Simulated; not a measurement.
**WSeTe/WSeTe (multilayer of trigonal-prismatic sheets): the gap up the ladder of methods**

Aim: the gap of WSeTe/WSeTe (multilayer of trigonal-prismatic sheets) at several levels of theory on one structure, with the time that each takes.

Calculated with an electronic-structure code; density functionals, hybrids and G0W0, plane waves, PAW.

### 1. Set-up

The cell holds 6 atoms: 2 W, 2 Se and 2 Te. Its edges and angles: a = 3.338 Å, b = 3.338 Å, c = 43.100 Å, α = 90.0°, β = 90.0°, γ = 120.0°. Regions: layer 1 (WSeTe), 3 atoms (1 W, 1 Se and 1 Te); layer 2 (WSeTe), 3 atoms (1 W, 1 Se and 1 Te). Vacuum lies along c.

The structure was relaxed with PBEsol-D3(BJ). At the settings of the band run the largest force is still 0.12 eV/Å. The runs that relaxed it are not among those shown. Spin-orbit coupling is left out unless a step names it. The Coulomb interaction is cut off across the vacuum.

### 2. PBEsol on the 6×6×1 mesh

The cheap functional maps the bands first; the places of the edges decide which points the dearer methods must see.

This step: DFT, PBEsol, plane waves, PAW; PAW set soft_1.

Input file input.yaml:

```yaml
crystal:
  lattice:
    - [3.3381685481, 0.0, 0.0]
    - [-1.6690842741, 2.8909387648, 0.0]
    - [0.0, 0.0, 43.1]
  atoms:
    - { symbol: W, position: [0.3333333333, 0.6666666667, 0.4280270667] }
    - { symbol: Se, position: [0.6666666667, 0.3333333333, 0.4658716823] }
    - { symbol: Te, position: [0.6666666667, 0.3333333333, 0.3844473723] }
    - { symbol: W, position: [0.6666666667, 0.3333333333, 0.5777427497] }
    - { symbol: Se, position: [0.3333333333, 0.6666666667, 0.6155526277] }
    - { symbol: Te, position: [0.3333333333, 0.6666666667, 0.5340792622] }
  periodic: [true, true, false]
kpoints:
  mp_grid: { grid: [6, 6, 1] }
  band_path:
    path:
      - [0, 0, 0]
      - [0.5, 0, 0]
      - [0.3333333333333, 0.3333333333333, 0]
      - [0, 0, 0]
    npoints: 10
hamiltonian:
  xc: pbesol
  pseudopotentials: { kind: paw, paw: { folder: soft_1 }, xc_functional: pbe }
scf:
  occupations: { method: fermi_dirac, width: 0.02 }
  n_extra_bands: 6
output:
  eigenvalues: true
  forces: true
  stress: true
  write_density: true
  write_potential: true
  elf: true
  volumetric_format: npy
```

Command:

```
dft run input.yaml --threads 4 --pin off --max-ram 17510MiB --backend cpu --events-out ev --progress --plain --runs-dir out
```

Numbers of over 12 decimals in the logs are rounded to 6 here.

The log of the run:

```text
scf.n_extra_bands = 6 over 46 filled bands (N_el = 92.0): the run solves 52 bands
Engine: dft, aarch64-unknown-linux-gnu
Pseudopotentials: kind: paw
Pseudopotential: W, paw, valence charge 14, recommended cutoff 420 eV (normal), soft_1/W.paw
Pseudopotential: Se, paw, valence charge 16, recommended cutoff 420 eV (normal), soft_1/Se.paw
Pseudopotential: Te, paw, valence charge 16, recommended cutoff 420 eV (normal), soft_1/Te.paw
Functional definition: PBEsol
  exchange = pbesol_x
  correlation = pbesol_c
Crystal: 6 atoms, lattice volume = 415.934 Å³
Basis set: ecut = 420 eV, 8245 PW (Γ), exchange–correlation on 48×48×600 points (8 copies of the dense FFT grid, shifted against one another)
Bands: 52, of which v1, the nominal top of the filled ones, is band 46 counted from 1 (45 counted from 0)
Symmetry: 6 space group operations
Space group: P3m1 (ITA 156), of the structure as read, at distance tolerance 7.5e-5 Å
k-points: 7 of 36 (time reversal used)
Non-local potential: W, projectors of the file, l = 0: 3, l = 1: 2, l = 2: 2, l = 3: 1
Non-local potential: Se, projectors of the file, l = 0: 2, l = 1: 2, l = 2: 3, l = 3: 1
Non-local potential: Te, projectors of the file, l = 0: 2, l = 1: 2, l = 2: 2, l = 3: 1
PAW form: soft (Blöchl's): semilocal exchange-correlation on the pseudo side does not see the compensation charge
PAW frozen core: W, regenerated for the run's functional, and the local potential with it (the file was generated under x = pbe(κ = 0.804, μ = 0.219515), c = pbe(β = 0.066725))
PAW frozen core: Se, regenerated for the run's functional, and the local potential with it (the file was generated under x = pbe(κ = 0.804, μ = 0.219515), c = pbe(β = 0.066725))
PAW frozen core: Te, regenerated for the run's functional, and the local potential with it (the file was generated under x = pbe(κ = 0.804, μ = 0.219515), c = pbe(β = 0.066725))
PAW one-centre angular grid: W, 590 points (default); XC on 64 Gauss nodes
PAW one-centre angular grid: Se, 590 points (default); XC on 64 Gauss nodes
PAW one-centre angular grid: Te, 590 points (default); XC on 64 Gauss nodes
Initial density: superposition of atomic densities (neutral atoms: chi_scale 0, normalization atom)
Initial wavefunctions: pseudopotential atomic-orbital guess
Functional: x = pbesol(κ = 0.804, μ = 0.123457), c = pbesol(β = 0.046)
SCF iter   1: F=—  HF=-45169.463557 eV  |F-HF|=—  |Δ(HF+E_count)|=         —  Δρ=1.81e-2  dr2=5.39e0  ethr=3.10e-3  ⟨swp⟩=13.3  Hψ=2155  notcnv=0
preconditioner: auto → Resta (q_TF=auto, 2.122 Å⁻¹)  ε∞=3.1  [insulator: Δε(μ)=1.045 eV  Ē_g=7.613 eV  σ=0.020 eV  W_gap=1.00  n_scr=28 (ndim 8)  ℏωp=10.9 eV  f_vac=0.679  D(μ)=0.00/eV (n_scr^D=0)  ε∞_Penn≈3.1  vacuum switching on, ρ_ref=4.2e-3 e/Å³]
SCF iter   2: F=—  HF=-45169.143607 eV  |F-HF|=—  |Δ(HF+E_count)|=   3.20e-1  Δρ=1.46e-2  dr2=2.11e1  ethr=3.10e-3  ⟨swp⟩=4.7  Hψ=714  notcnv=0  defer=8  recentre
preconditioner: auto → LDOS  [insulator: Δε(μ)=0.078 eV  Ē_g=7.546 eV  σ=0.020 eV  W_gap=0.52  n_scr=28 (ndim 8)  ℏωp=10.9 eV  f_vac=0.679  D(μ)=6.61/eV (n_scr^D=22)  ε∞_Penn≈3.1  β→1.0]
SCF iter   3: F=—  HF=-45168.850414 eV  |F-HF|=—  |Δ(HF+E_count)|=   2.93e-1  Δρ=1.13e-2  dr2=1.73e0  ethr=3.10e-3  ⟨swp⟩=4.0  Hψ=635  notcnv=0  defer=8
SCF iter   4: F=—  HF=-45169.444991 eV  |F-HF|=—  |Δ(HF+E_count)|=   5.95e-1  Δρ=1.15e-2  dr2=1.08e1  ethr=1.88e-3  ⟨swp⟩=4.3  Hψ=726  notcnv=0  defer=7  recentre
SCF iter   5: F=—  HF=-45168.546542 eV  |F-HF|=—  |Δ(HF+E_count)|=   8.98e-1  Δρ=1.99e-3  dr2=5.60e-2  ethr=1.88e-3  ⟨swp⟩=4.3  Hψ=902  notcnv=0  defer=9
SCF iter   6: F=—  HF=-45168.548361 eV  |F-HF|=—  |Δ(HF+E_count)|=   1.82e-3  Δρ=1.09e-3  dr2=2.40e-2  ethr=6.08e-5  ⟨swp⟩=3.9  Hψ=682  notcnv=0  defer=9
SCF iter   7: F=—  HF=-45168.548598 eV  |F-HF|=—  |Δ(HF+E_count)|=   2.38e-4  Δρ=6.61e-4  dr2=2.07e-2  ethr=2.61e-5  ⟨swp⟩=3.3  Hψ=607  notcnv=0  defer=9
SCF iter   8: F=—  HF=-45168.547248 eV  |F-HF|=—  |Δ(HF+E_count)|=   1.35e-3  Δρ=3.07e-4  dr2=2.02e-3  ethr=2.25e-5  ⟨swp⟩=3.1  Hψ=542  notcnv=0  defer=9
SCF iter   9: F=—  HF=-45168.547122 eV  |F-HF|=—  |Δ(HF+E_count)|=   1.25e-4  Δρ=1.79e-4  dr2=1.04e-3  ethr=2.19e-6  ⟨swp⟩=3.0  Hψ=557  notcnv=0  defer=9
SCF iter  10: F=—  HF=-45168.547043 eV  |F-HF|=—  |Δ(HF+E_count)|=   7.94e-5  Δρ=6.19e-5  dr2=2.87e-5  ethr=1.13e-6  ⟨swp⟩=2.9  Hψ=514  notcnv=0  defer=9
SCF iter  11: F=—  HF=-45168.546840 eV  |F-HF|=—  |Δ(HF+E_count)|=   2.03e-4  Δρ=3.53e-5  dr2=8.75e-6  ethr=3.12e-8  ⟨swp⟩=4.0  Hψ=690  notcnv=0  defer=9
SCF iter  12: F=—  HF=-45168.546839 eV  |F-HF|=—  |Δ(HF+E_count)|=   7.26e-7  Δρ=1.17e-5  dr2=9.95e-7  ethr=9.51e-9  ⟨swp⟩=2.7  Hψ=519  notcnv=0  defer=9
SCF iter  13: F=—  HF=-45168.546840 eV  |F-HF|=—  |Δ(HF+E_count)|=   3.42e-7  Δρ=7.77e-6  dr2=3.22e-6  ethr=1.08e-9  ⟨swp⟩=3.7  Hψ=740  notcnv=0  defer=9  recentre
SCF iter  14: F=—  HF=-45168.546839 eV  |F-HF|=—  |Δ(HF+E_count)|=   2.52e-7  Δρ=6.70e-6  dr2=7.88e-7  ethr=1.08e-9  ⟨swp⟩=3.0  Hψ=532  notcnv=0  defer=9
SCF iter  15: F=-45168.546839 eV  HF=-45168.546839 eV  |F-HF|=2.67e-8  |Δ(HF+E_count)|=   1.60e-8  Δρ=2.35e-6  dr2=5.59e-8  ethr=1.09e-10  ⟨swp⟩=27.6  Hψ=4225  notcnv=0
SCF 1 converged in 15 iterations: F = -45168.546839 eV  dr2 = 5.59e-8
[...]
NSCF: frozen V_eff on 31 k-points
WARN: The output density's exchange-correlation potential varies sharply where the density is thin. Do not read a vacuum level from v_tot or v_xc, or from such a field of the output density. On a cell that repeats whose density bears no net charge and no dipole along the vacuum's axis use v_es (v_loc + v_h of the components); under efield.dipole_correction with no amplitude use v_es + v_field, which holds any externa [...]
SCF converged after 15 iterations
Free energy (F): -45168.546839 eV
Harris-Foulkes:  -45168.546839 eV  (|F-HF|=2.67e-8)
Internal energy: -45168.546839 eV  (E = F + TS)
E sigma→0 (E₀):  -45168.546839 eV
Fermi energy:    -4.241965 eV
--- Per-component energies (eV) ---
  E_band       = -3066.865772
  E_kinetic    = 1419.244335
  E_local      = -537667.363384  (includes V_loc(G=0)·N_el)
  E_nonlocal   = -611.536950
  E_hartree    = 268073.571662
  E_xc         = -947.250130
  E_vxc        = -851.173573  (∫ρ·V_xc dr)
  E_paw        = -30264.453608  (= ΣΔE_a)
  E_vpaw       = -1503.105675  (= ΣTr[D̂ρ^β])
  E_aug_tail   = -0.000274  (compensation charges beyond the density's cutoff)
  E_ewald      = 254826.031268
  E_core_change = 3.210242  (= ΣΔE_core)
  E_smearing   = -0.000000  (= −TS)
  E_closure    = -0.000000  (closes the sum)
  Σ components = -45168.546839   (vs F -45168.546839, Δ=0.00e0)
--- Forces (eV/Å), atoms counted from 1 ---
  atom   1  W      0.00000000     0.00000000    -0.08874885
  atom   2  Se    -0.00000000     0.00000000    -0.03354498
  atom   3  Te    -0.00000000     0.00000000    -0.12060320
  atom   4  W      0.00000000     0.00000000     0.10135500
  atom   5  Se     0.00000000     0.00000000     0.08900874
  atom   6  Te     0.00000000    -0.00000000     0.05255414
  max |Σ_I F_I| component: 2.09e-5 eV/Å
--- 2D stress c σ (N/m, compression-positive) ---
        4.359870      -0.000000       0.000000
       -0.000000       4.359870       0.000000
        0.000000       0.000000       0.000000
  P = ½ c Tr σ = 4.3599 N/m
--- Band table (eV; the first three rows and the last of 7) ---
  k-point 0: bands = [... 42 lower, -5.3869, -5.3869, -5.2930, -4.6617, -2.2156 (-2.2156°), -2.2156 (-2.2156°), -1.5846 (-1.5846°), -1.5846 (-1.5846°), ... 2 higher]
  k-point 1: bands = [... 42 lower, -6.0360, -5.7326, -5.3888, -5.1546, -2.9163, -2.5114, -2.3632, -2.2453, ... 2 higher]
  k-point 2: bands = [... 42 lower, -6.2610, -5.8972, -5.8409, -5.3393, -3.4136, -2.8903, -2.7938, -2.3208, ... 2 higher]
  k-point 6: bands = [... 42 lower, -7.3034, -6.7834, -5.2753, -4.7408, -3.5797, -3.0909, -3.0398, -2.1600, ... 2 higher]
  ° read free of the cell's end (the report's vacuum.weakly_bound_levels)
```

Run time: 18 s. Hardware: 4 threads of Arm Neoverse V1, shared host; peak memory 1.1 GiB; 68 s of CPU time.

Numbers from this step:

```yaml
filled_bands: 46
gap: 0.8185 eV
valence_top_at: Γ
conduction_bottom_at: k = (0.200, 0.200, 0.000)
least_direct_gap: 1.161 eV
cell_height: 43.1 Å
thickness_between_outer_atoms: 9.961 Å
ionisation_potential_top_face: 5.264 eV
electron_affinity_top_face: 4.446 eV
```

The gap is indirect, with the least direct gap 0.34 eV higher.

### 3. PBEsol+SOC on the 6×6×1 mesh

The many-body steps leave out spin-orbit coupling, so its effect is taken from a two-component run, with twice the bands.

This step: DFT, PBEsol with spin-orbit coupling, plane waves, PAW; PAW set soft_1.

input.yaml, the sections that differ from step 2:

```yaml
kpoints:
  mp_grid: { grid: [6, 6, 1] }
  band_path:
    path:
      - [0.0, 0.0, 0.0]
      - [0.5, 0.0, 0.0]
      - [0.3333333333, 0.3333333333, 0.0]
      - [0.2, 0.2, 0.0]
    npoints: 1
hamiltonian:
  xc: pbesol
  pseudopotentials: { kind: paw_fr, paw: { folder: soft_1 }, xc_functional: pbe }
scf:
  occupations: { method: fermi_dirac, width: 0.02 }
  n_extra_bands: 12
magnetization:
  noncollinear: true
  spin_orbit: true
# crystal, output: as in step 2
```

The log of the run:

```text
[...]
non-collinear run that drives no moment, with spin-orbit: no starting moment large enough to seed its density (crystal.atoms[].spin), no starting occupations that ask for one, no magnetisation constraint and no magnetic field, so the semilocal B_xc is pinned to zero
Crystal: 6 atoms, lattice volume = 415.934 Å³
Basis set: ecut = 420 eV, 8245 PW (Γ), exchange–correlation on 48×48×600 points (8 copies of the dense FFT grid, shifted against one another)
Bands: 104, of which v1, the nominal top of the filled ones, is band 92 counted from 1 (91 counted from 0)
Symmetry: 6 space group operations + 6 with time reversal
[...]
k-points: 7 of 36 (time reversal used)
Projection manifold: j_resolved (fully-relativistic pseudo-atomic orbitals)
[...]
atom   4  W     -0.00000000     0.00000000     0.11419977
  atom   5  Se     0.00000000     0.00000000     0.10258983
  atom   6  Te     0.00000000    -0.00000000     0.02270913
  max |Σ_I F_I| component: 3.24e-5 eV/Å
--- 2D stress c σ (N/m, compression-positive) ---
        4.357424      -0.000000       0.000000
       -0.000000       4.357424       0.000000
        0.000000       0.000000       0.000000
  P = ½ c Tr σ = 4.3574 N/m
--- Band table (eV; the first three rows and the last of 7) ---
  k-point 0: bands = [... 88 lower, -5.2111, -5.2111, -4.5642, -4.5642, -2.3235 (-2.3235°), -2.3235 (-2.3235°), -2.0882 (-2.0882°), -2.0882 (-2.0882°), ... 8 higher]
  k-point 1: bands = [... 88 lower, -5.3790, -5.3176, -5.1373, -5.0370, -2.9575, -2.8665, -2.5394, -2.4970, ... 8 higher]
  k-point 2: bands = [... 88 lower, -5.8394, -5.7934, -5.2990, -5.2534, -3.5004, -3.2930, -2.8832, -2.8793, ... 8 higher]
  k-point 6: bands = [... 88 lower, -5.4542, -5.0890, -4.8753, -4.5355, -3.6541, -3.5719, -3.1751, -3.0386, ... 8 higher]
  ° read free of the cell's end (the report's vacuum.weakly_bound_levels)
[key lines of the parts left out:]
SCF converged after 12 iterations
Magnetization: |M| = 0.0000 μB,  M = (+0.0000, +0.0000, +0.0000) μB
Free energy (F): -45222.422163 eV
Fermi energy:    -4.186619 eV
```

Wall time 67 s (4 threads); peak memory 3.2 GiB.

Numbers from this step:

| Property | Result |
| --- | --- |
| gap | 0.6232 eV |
| valence top at | K |
| conduction bottom at | k = (0.200, 0.200, 0.000) |
| least direct gap | 0.8814 eV |
| cell height | 43.1 Å |
| thickness between outer atoms | 9.961 Å |
| ionisation potential (top face) | 5.135 eV |
| electron affinity (top face) | 4.512 eV |

The gap stands −0.20 eV against PBEsol, and the valence top moves to (0.333, 0.333, 0.000).

### 4. HSE06 on the 6×6×1 mesh

HSE06 mixes in a quarter of exact exchange at short range. Exchange couples all pairs of k points, which makes a full band path dear, so levels are read on the mesh and at chosen points.

This step: DFT, HSE06, plane waves, PAW; PAW set soft_1.

input.yaml, the sections that differ from step 3:

```yaml
hamiltonian:
  xc: hse06
  pseudopotentials: { kind: paw, paw: { folder: soft_1 } }
scf:
  occupations: { method: fixed }
  n_extra_bands: 6
output:
  eigenvalues: true
# crystal, kpoints: as in step 3
# magnetization: removed
```

The log of the run:

```text
[...]
davidson cushion auto → on  (no smearing: the cushion is to keep the highest requested band from converging to the state above it; pin scf.eigensolver.cushion to override)
Crystal: 6 atoms, lattice volume = 415.934 Å³
Basis set: ecut = 420 eV, 8245 PW (Γ)
Bands: 52, of which v1, the nominal top of the filled ones, is band 46 counted from 1 (45 counted from 0)
[... 1 set-up line as in the run before ...]
[...]
k-points: 7 of 36 (time reversal used)
[...]
k-point 0: bands = [... 42 lower, -5.7255, -5.7255, -5.6459, -4.9214, -1.9507, -1.9507, -1.2286, -1.1687, ... 2 higher]
  k-point 1: bands = [... 42 lower, -6.4748, -6.1240, -5.7962, -5.4624, -2.7062, -2.1941, -2.1308, -1.9095, ... 2 higher]
  k-point 2: bands = [... 42 lower, -6.7795, -6.4146, -6.2377, -5.7205, -3.2273, -2.6804, -2.4785, -1.9793, ... 2 higher]
  k-point 6: bands = [... 42 lower, -7.9808, -7.3509, -5.6157, -4.9440, -3.4318, -2.8631, -2.7528, -1.8028, ... 2 higher]
  the weakly bound empty levels are not read free of the cell's end (exact_exchange)
[key lines of the parts left out:]
Free energy (F): -45685.297292 eV
Fermi energy:    -4.921436 eV
```

It took 3.6 min on 4 threads; peak memory 7.6 GiB.

Numbers from this step:

* gap: 1.209 eV
* valence top at: Γ
* conduction bottom at: k = (0.200, 0.200, 0.000)
* least direct gap: 1.512 eV
* ionisation potential (top face): 5.639 eV
* electron affinity (top face): 4.430 eV

The gap stands +0.39 eV against PBEsol.

### 5. G0W0@PBEsol, 6×6×1 mesh, 494 empty bands, screening to 65 eV, PAW set soft_1 files

Now the one-shot GW correction: screening in the RPA, then the self-energy of the levels asked for. This step takes PAW set soft_1 files.

This step: G0W0 on PBEsol, plane waves, PAW; PAW set soft_1.

input.yaml: that of step 4 with these lines changed.

```diff
@@ -15,16 +15,13 @@
   mp_grid: { grid: [6, 6, 1] }
-  band_path:
-    path:
-      - [0.0, 0.0, 0.0]
-      - [0.5, 0.0, 0.0]
-      - [0.3333333333, 0.3333333333, 0.0]
-      - [0.2, 0.2, 0.0]
-    npoints: 1
 hamiltonian:
-  xc: hse06
-  pseudopotentials: { kind: paw, paw: { folder: soft_1 } }
+  xc: pbesol
+  pseudopotentials: { kind: paw, paw: { folder: soft_1 }, xc_functional: pbe }
 scf:
   occupations: { method: fixed }
-  n_extra_bands: 6
-output:
-  eigenvalues: true
+  convergence: { dr2_threshold: 1.0e-10 }
+gw:
+  n_empty_bands: 494
+  ecut_chi: 65.0
+  qp_bands: [v2, c2]
+  qp_kpoints: band_edges
+  screening: { model: contour_deformation }
```

The log of the run:

```text
[...]
Crystal: 6 atoms, lattice volume = 415.934 Å³
Basis set: ecut = 420 eV, 8245 PW (Γ)
Bands: 56, of which v1, the nominal top of the filled ones, is band 46 counted from 1 (45 counted from 0)
[... 1 set-up line as in the run before ...]
[...]
k-points: 7 of 36 (time reversal used)
[...]
1    48     -2.5113   -13.3902    -3.7618   -17.7384  0.7464    -1.9150    -1.9250  root
[...]
6    45     -5.2752   -17.6813     0.5412   -17.1986  0.7380    -5.2167    -5.2167  root
     6    46     -4.7408   -17.5691     0.4189   -17.2413  0.7399    -4.6498    -4.6496  root
     6    47     -3.5797   -15.2602    -3.7125   -19.5884  0.7323    -2.9539    -2.9639  root
     6    48     -3.0908   -12.8322    -3.5634   -16.8906  0.7503    -2.5900    -2.5959  root
[key lines of the parts left out:]
SCF converged after 20 iterations
Free energy (F): -45168.546844 eV
Fermi energy:    -4.661669 eV
```

It took 13 min on 4 threads; peak memory 5.9 GiB; 49 min of CPU time.

This step gave:

```yaml
bands_summed: 540
plane_waves_in_the_screening_matrix: 489
g0w0_gap_on_the_mesh: 1.249 eV
k_of_the_valence_top: 0, 0, 0
k_of_the_conduction_bottom: 0.1667, 0.1667, 0
starting_gap_on_the_mesh: 0.8746 eV
least_direct_g0w0_gap_on_the_computed_points: 1.686 eV
```

The gap on the mesh goes from 0.87 eV to 1.25 eV, a correction of +0.37 eV. Between the two edge states, bare exchange in place of the xc potential would open the gap by 4.24 eV, and correlation takes back 3.86 eV. The start differs from the 0.82 eV found before because this mesh misses an edge.

### 6. All levels together

Times are wall times on 4 threads of Arm Neoverse V1, shared host, good to a factor of about two. G0W0 rows are gaps on the mesh, lowered by the amount that the mesh misses the start's edges, a rough step that assumes the same correction there, and left as they are where G0W0 moved an edge. Each GW time includes its own self-consistent start, and the row with a band path holds that path's cost.

```tsv
level	mesh	empty bands, cutoff	gap (eV)	least direct gap (eV)	time
PBEsol	6×6×1	-	0.82	1.16	18 s
PBEsol+SOC	6×6×1	-	0.62	0.88	67 s
HSE06	6×6×1	-	1.21	1.51	3.6 min
G0W0@PBEsol	6×6×1	494, 65 eV	1.19	-	13 min
```

### 7. Outcome

```yaml
pbesol: 0.82 eV
pbesol_soc: 0.62 eV
hse06: 1.21 eV
g0w0_pbesol: 1.19 eV (540 bands)
how_g0w0_is_read: gap on the mesh, lowered by the amount that the mesh misses the start's edges, a rough step that assumes the same correction there
known_limits: not at the basis limit; coarse mesh for a sheet; no spin-orbit coupling
```

The lowest rung within 0.25 eV of G0W0@PBEsol is HSE06 (1.21 eV). Of the functionals, HSE06 lies nearest G0W0@PBEsol (+0.02 eV), at 0.28 times its time. Spin-orbit coupling changes the PBEsol gap by −0.20 eV; only rows marked SOC hold it. Bands and cutoff are finite, so the gap is not at the basis limit. The miss can reach some tenths of an eV and take either sign; the mesh is an error of its own. The mesh in the plane is coarse for a sheet; gap and any exciton binding can still move on denser ones.

[Paths, hosts, dates, memory and timing lines, banners, echoed tables and standing remarks are left out of the program output.]

[Logs are printed without paths, hosts, clocks, repeated set-up lines and the standing remarks that a program may print on its own settings, such as how far it seeks lower states.]

[Runs of the session that timed out or met a known fault of the program may be left out.]

[Cells called generated may have been cut or substituted from an entry of the Crystallography Open Database or the Materials Project.]

[Hosts, paths, dates, database ids (printed as entryN), source tags and the programs' standing remarks are cut or masked in the printed files.]
